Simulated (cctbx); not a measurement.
# From intensities to atoms

Cell a = 3.6810 Å, b = 3.6810 Å, c = 6.6290 Å, α = 90.00°, β = 90.00°, γ = 90.00°; space group P4/mmm (no. 123); content Pt1 Rh4 Cu1 Si1.

Simulated single-crystal data (cctbx): Cu Kα, λ = 1.54184 Å, to d = 0.83 Å, 80 % of the full sphere, strongest reflection 5000 counts, noise from counting, a 2 % proportional error and a noise floor of 4 counts (s.d.); no absorption.

2 earlier starts (other random phases, and plain and normalised amplitudes in turn) led nowhere (symmetry correlation 0.98 and 0.91).

Charge flipping in P1 on normalised amplitudes to 0.83 Å, δ = 1.1 σ, 20 % of the reflections treated as weak, 300 cycles:

```text
cycle      R  skewness
    0  0.519     0.35
   25  0.418     2.50
   50  0.423     2.66
   75  0.405     2.29
  100  0.396     2.45
  125  0.406     2.53
  150  0.405     2.68
  175  0.408     2.31
  200  0.403     2.35
  225  0.419     2.36
  250  0.371     2.26
  275  0.462     2.41
origin shift          correlation  skewness
 0.211  0.209  0.415      0.952      4.45
 0.211  0.709  0.415      0.952      4.23
 0.181  0.170  0.114      0.936      4.43
 0.183  0.675  0.116      0.935      4.06
taken: symmetry correlation 0.952, skewness 4.45
peak      x       y       z  mult  height/sigma
Q1    0.5000  0.5000  0.5000    1     13.6
Q2    0.0000  0.0000  0.5000    1      9.3
Q3    0.0000  0.5000  0.1994    4      7.8
Q4    0.5000  0.5000  0.0000    1      2.9
Q5    0.0000  0.3705  0.0000    4      1.3
Q6    0.2615  0.2615  0.1385    8      1.1
Q7    0.0000  0.0000  0.1697    2      1.0
Q8    0.5000  0.5000  0.2709    2      1.0
Q9    0.2378  0.2378  0.5000    4      0.9
```

The origin is taken among those within 0.04 of the best correlation, by the skewness of the map.

It took 0.34 s on 1 thread of Arm Neoverse V2, with other jobs on the host, peak memory 0.07 GiB.

**Question.** Which peaks are atoms, and which elements?

Heights follow Z only loosely here, so the multiplicities, which must add up to the content, decide. First model: Q1 = Pt1 (1 in the cell, height 13.6), Q2 = Cu1 (1 in the cell, height 9.3), Q3 = Rh1 (4 in the cell, height 7.8) and Q4 = Si1 (1 in the cell, height 2.9). Against the true structure, Q1 is Pt, Q2 is Cu, Q3 is Rh and Q4 is Si; the other peaks are not atoms.

Least squares on F², isotropic:

```text
Rint 0.032, 72 unique reflections to 0.84 A
cycle     R1     wR2    GooF  max shift (A)
   1  0.0501  0.1120   4.788   0.01810
   2  0.0110  0.0221   0.943   0.00000
final R1 0.0110 wR2 0.0221 GooF 0.943  parameters 5  data/parameter 14.4
atom        x        y        z      Ueq    occ   su(xyz)  su(Uiso or U11)
Pt1    0.50000  0.50000  0.50000   0.0152  1.000  0.00000  0.0002
Cu1    0.00000  0.00000  0.50000   0.0190  1.000  0.00000  0.0005
Rh1    0.00000  0.50000  0.20213   0.0179  1.000  0.00009  0.0002
Si1    0.50000  0.50000  0.00000   0.0278  1.000  0.00000  0.0010
difference map: max 1.19 min -0.56 rms 0.17
Q1    0.0000  0.5000  0.0000    2    1.19  1.34 A from Rh1
Q2    0.0000  0.5000  0.5000    2    0.59  1.84 A from Pt1
Q3    0.0000  0.2051  0.0000    4    0.45  1.72 A from Rh1
Q4    0.1668  0.1668  0.2432    8    0.40  1.40 A from Rh1
Q5    0.0000  0.0000  0.3412    2    0.37  1.05 A from Cu1
```

Anisotropic refinement:

```text
Rint 0.032, 72 unique reflections to 0.84 A
cycle     R1     wR2    GooF  max shift (A)
   1  0.0109  0.0221   0.981   0.00004
   2  0.0106  0.0216   0.960   0.00000
final R1 0.0106 wR2 0.0216 GooF 0.960  parameters 10  data/parameter 7.2
atom        x        y        z      Ueq    occ   su(xyz)  su(Uiso or U11)
Pt1    0.50000  0.50000  0.50000   0.0152  1.000  0.00000  0.0003
Cu1    0.00000  0.00000  0.50000   0.0191  1.000  0.00000  0.0008
Rh1    0.00000  0.50000  0.20214   0.0179  1.000  0.00009  0.0003
Si1    0.50000  0.50000  0.00000   0.0277  1.000  0.00000  0.0016
difference map: max 1.19 min -0.56 rms 0.17
Q1    0.0000  0.5000  0.0000    2    1.19  1.34 A from Rh1
Q2    0.0000  0.5000  0.5000    2    0.57  1.84 A from Pt1
Q3    0.0000  0.2038  0.0000    4    0.44  1.73 A from Rh1
Q4    0.1666  0.1666  0.2436    8    0.41  1.40 A from Rh1
Q5    0.0000  0.0000  0.3421    2    0.36  1.05 A from Cu1
Q6    0.5000  0.5000  0.0000    1    0.36  0.00 A from Si1
```

**Reading.** The refinement ends at R1 = 0.0106, wR2 = 0.0216, GooF = 0.96, with difference density between -0.56 and 1.19 e/Å³. Every site matches the true model in element, within 0.001 Å r.m.s., up to an allowed shift of origin.

True model:

| atom | mult. | x | y | z | Ueq (Å²) |
| --- | --- | --- | --- | --- | --- |
| Pt1 | 1 | 0 | 0 | 0 | 0.0150 |
| Rh1 | 4 | 1/2 | 0 | 0.7022 | 0.0179 |
| Cu1 | 1 | 1/2 | 1/2 | 0 | 0.0188 |
| Si1 | 1 | 0 | 0 | 1/2 | 0.0276 |

The model was made for the exercise: a known structure type with other elements put in, its volume estimated, not relaxed; displacement parameters are assumed.

[Middle refinement cycles are left out of these outputs.]

[Logs are printed without paths, hosts, clocks, repeated set-up lines and the standing remarks that a program may print on its own settings, such as how far it seeks lower states.]
